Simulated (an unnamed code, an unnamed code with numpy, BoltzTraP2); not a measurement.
# BaTlI3 (invented, perovskite type): deformation potentials from strained cells, part 2 of 2

What does a small strain do to the gap and valleys of BaTlI3 (invented, perovskite type)? The cell was relaxed beforehand at this level; its volume lies 20.9 % under that of the starting entry.

unnamed code; DFT PBEsol, scalar-relativistic, plane waves, PAW.

So far. Step 7 (Strained cell: along z, -0.5 %): The run ends at a pressure of 0.07 GPa. Step 8 (Strained cell: shear along [111], +0.5 %): The run ends at a pressure of 0.00 GPa.

## Step 9: Strained cell: shear along [111], -0.5 %

The opposite sign, so that central differences cancel the even orders.

The cell differs from the one that the last finished run ended in (α 89.4 → 90.6°, β 89.4 → 90.6°, γ 89.4 → 90.6°).

input.yaml reads:

```yaml
crystal:
  lattice:
    - [6.5655721675, -0.0328278608, -0.0328278608]
    - [-0.0328278608, 6.5655721675, -0.0328278608]
    - [-0.0328278608, -0.0328278608, 6.5655721675]
  atoms:
    - { symbol: Tl, position: [0.0, 0.0, 0.0] }
    - { symbol: Ba, position: [0.5, 0.5, 0.5] }
    - { symbol: I, position: [0.5, 0.5, 0.0] }
    - { symbol: I, position: [0.5, 0.0, 0.5] }
    - { symbol: I, position: [0.0, 0.5, 0.5] }
kpoints:
  mp_grid: { grid: [4, 4, 4] }
hamiltonian:
  xc: pbesol
scf:
  occupations: { method: gaussian, width: 0.01 }
  n_extra_bands: 9
output:
  forces: true
  stress: true
  eigenvalues: true
  eigenstates:
    kpoints:
      - [0.0, 0.0, 0.5]
      - [0.0, 0.5, 0.0]
      - [0.5, 0.0, 0.0]
      - [-0.243595825, -0.243595825, -0.243595825]
      - [-0.243595825, -0.243595825, 0.243595825]
      - [-0.243595825, 0.243595825, -0.243595825]
      - [-0.243595825, 0.243595825, 0.243595825]
      - [0.5, 0.5, 0.5]
  write_potential: true
  volumetric_format: npy
```

Started as:

```console
> dft run input.yaml --threads 4 --pin off --max-ram 9216MiB --backend cpu --events-out ev --progress --plain --runs-dir out
```

Numbers of over 12 decimals in the logs are rounded to 6 here.

What it wrote:

```text
[...]
Crystal: 5 atoms, lattice volume = 282.999 Å³
Basis set: ecut = 420 eV, 5527 PW (Γ), exchange–correlation on 90×90×90 points (8 copies of the dense FFT grid, shifted against one another)
Bands: 46, of which v1, the nominal top of the filled ones, is band 37 counted from 1 (36 counted from 0)
Symmetry: 12 space group operations
[...]
k-points: 13 of 64
[...]
k-point 0: bands = [... 33 lower, 1.8323, 2.0834, 2.0834, 2.1057, 5.6015, 5.6015, 5.6292, 6.2430, ... 5 higher]
  k-point 1: bands = [... 33 lower, 1.7265, 1.7821, 2.0394, 2.0672, 5.0728, 5.4452, 5.4667, 6.2862, ... 5 higher]
  k-point 2: bands = [... 33 lower, 1.6086, 1.7384, 2.0261, 2.0598, 4.7075, 5.3165, 5.3417, 6.3284, ... 5 higher]
  k-point 12: bands = [... 33 lower, 0.8892, 2.2828, 2.2828, 2.2900, 5.5584, 5.5584, 5.5853, 8.0515, ... 5 higher]
[key lines of the parts left out:]
SCF converged after 7 iterations
Free energy (F): -39460.411255 eV
Fermi energy:    3.498698 eV
P = ⅓ Tr σ = -0.0004 GPa (-0.004 kbar)
```

The job ended after 2 s (4 threads of AMD EPYC 9R45, shared host; peak memory 0.79 GiB; 7 s of CPU time).

From the run's Fermi level; bands 1 to 37 are filled. Levels at the listed points:

```tsv
k1	k2	k3	band 35 (eV)	band 36 (eV)	band 37 (eV)	band 38 (eV)	band 39 (eV)	band 40 (eV)
0	0	0.5	-1.76	-1.473	-1.439	1.209	1.818	1.843
0	0.5	0	-1.76	-1.473	-1.439	1.209	1.818	1.843
0.5	0	0	-1.76	-1.473	-1.439	1.209	1.818	1.843
-0.2436	-0.2436	-0.2436	-1.564	-1.564	-1.477	1.337	1.913	1.913
-0.2436	-0.2436	0.2436	-1.549	-1.528	-1.461	1.358	1.932	1.95
-0.2436	0.2436	-0.2436	-1.549	-1.528	-1.461	1.358	1.932	1.95
-0.2436	0.2436	0.2436	-1.549	-1.528	-1.461	1.358	1.932	1.95
0.5	0.5	0.5	-1.216	-1.216	-1.209	2.06	2.06	2.087
```

The run ends at a pressure of 0.00 GPa.

## Step 10: Deformation potentials

Levels of different cells share no zero. Differences between bands need none; single edges are taken against the potential at the nuclei and a deep semicore band.

This step: DFT PBEsol, scalar-relativistic, plane waves, PAW (unnamed code with numpy post-processing).

This step gave:

```
bulk modulus                            : 13.3 GPa
conduction volume potential             : -1.181 eV, from the deepest semicore band
valence volume potential                : -0.8 eV, from the deepest semicore band
C11                                     : 34.9 GPa
C12                                     : 2.6 GPa
C44                                     : 0.1 GPa
Ξu of the X valleys                     : 1.58 eV, Herring-Vogt Xi_u of that conduction valley
uniaxial potential GAMMA-R              : 1.576 eV, Herring-Vogt Xi_u of that conduction valley
effective acoustic potentials           : 1.66 eV, electrons, as the scattering model takes them: the volume part, with a shear part where a uniaxial potential or b and d were obtained; below cubic symmetry the r.m.s. over the strain directions that were run, each counted once
volume deformation potential of the gap : -0.381 eV, dE_gap/dlnV
pressure coefficient of the gap         : 28.6 meV/GPa
```

Central differences at +-0.005; hydro per unit volume strain; trig: xy = yz = xz; mean over a degenerate set; potential at the nuclei: smooth potential under a Gaussian of 0.2 Å, mean over atoms; neither reference gives absolute potentials. Deformation, by row:

```tsv
strain	band	point	kx (Å⁻¹)	ky (Å⁻¹)	kz (Å⁻¹)	dE/d(strain), from the electrostatic potential at the nuclei (eV)	the same from the deepest semicore band (eV)	lowest branch less the mean (eV)	highest branch less the mean (eV)
hydro	conduction	X	0	0	-0.478	0.349	-1.181	-	-
hydro	conduction	Γ-R 0.49	-0.233	-0.233	-0.233	0.28	-1.25	-	-
hydro	valence	R	-0.478	-0.478	-0.478	0.73	-0.8	0	0
zz	conduction	X	0	0	-0.478	1.409	-0.23	-	-
zz	conduction	X	0	-0.478	0	-0.171	-1.81	-	-
zz	conduction	Γ-R 0.49	-0.233	-0.233	-0.233	0.286	-1.353	-	-
zz	valence	R	-0.478	-0.478	-0.478	0.734	-0.905	-0.475	0.95
trig	conduction	X	0	0	-0.478	0.003	0.004	-	-
trig	conduction	Γ-R 0.49	-0.233	-0.233	-0.233	3.152	3.153	-	-
trig	conduction	Γ-R 0.49	-0.233	-0.233	0.233	-1.051	-1.049	-	-
trig	valence	R	-0.478	-0.478	-0.478	-0.002	0	-0.979	0.49
```

One per cent more volume, by uniform scaling, moves the gap of 2.42 eV by -4 meV.

## Step 11: Outcome

| Property | Result |
| --- | --- |
| bulk modulus | 13.3 GPa |
| conduction volume potential | -1.181 eV, from the deepest semicore band |
| valence volume potential | -0.8 eV, from the deepest semicore band |
| C11 | 34.9 GPa |
| C12 | 2.6 GPa |
| C44 | 0.1 GPa |
| Ξu of the X valleys | 1.58 eV, Herring-Vogt Xi_u of that conduction valley |
| uniaxial potential GAMMA-R | 1.576 eV, Herring-Vogt Xi_u of that conduction valley |
| effective acoustic potentials | 1.66 eV, electrons, as the scattering model takes them: the volume part, with a shear part where a uniaxial potential or b and d were obtained; below cubic symmetry the r.m.s. over the strain directions that were run, each counted once |
| volume deformation potential of the gap | -0.381 eV, dE_gap/dlnV |
| pressure coefficient of the gap | 28.6 meV/GPa |

The gap changes by -0.38 eV per unit of uniform volume strain, and by 29 meV per GPa of hydrostatic pressure. Uniform shrinking of the cell opens the gap. Strain of the matching symmetry splits the higher Γ–R valleys, which are nearly empty at low doping. A stretch along a cube axis splits the equivalent conduction valleys, which repopulates them and changes the conductivity mass. Differences between bands need no reference. Shifts of a single edge depend on the reference, and neither one used here is absolute. Spin–orbit coupling is left out, which can shift and split bands of the heavier elements. The structure was built on a prototype and is not known to exist; its stability against other structures was not tested. A zone-centre mode is imaginary: this structure is unstable and would distort.

[Launcher and loader lines and one remark on files are left out of these logs.]

[Logs are printed without paths, hosts, clocks, repeated set-up lines and the standing remarks that a program may print on its own settings, such as how far it seeks lower states.]

[Hosts, paths, dates, database ids (printed as entryN), source tags and the programs' standing remarks are cut or masked in the printed files.]
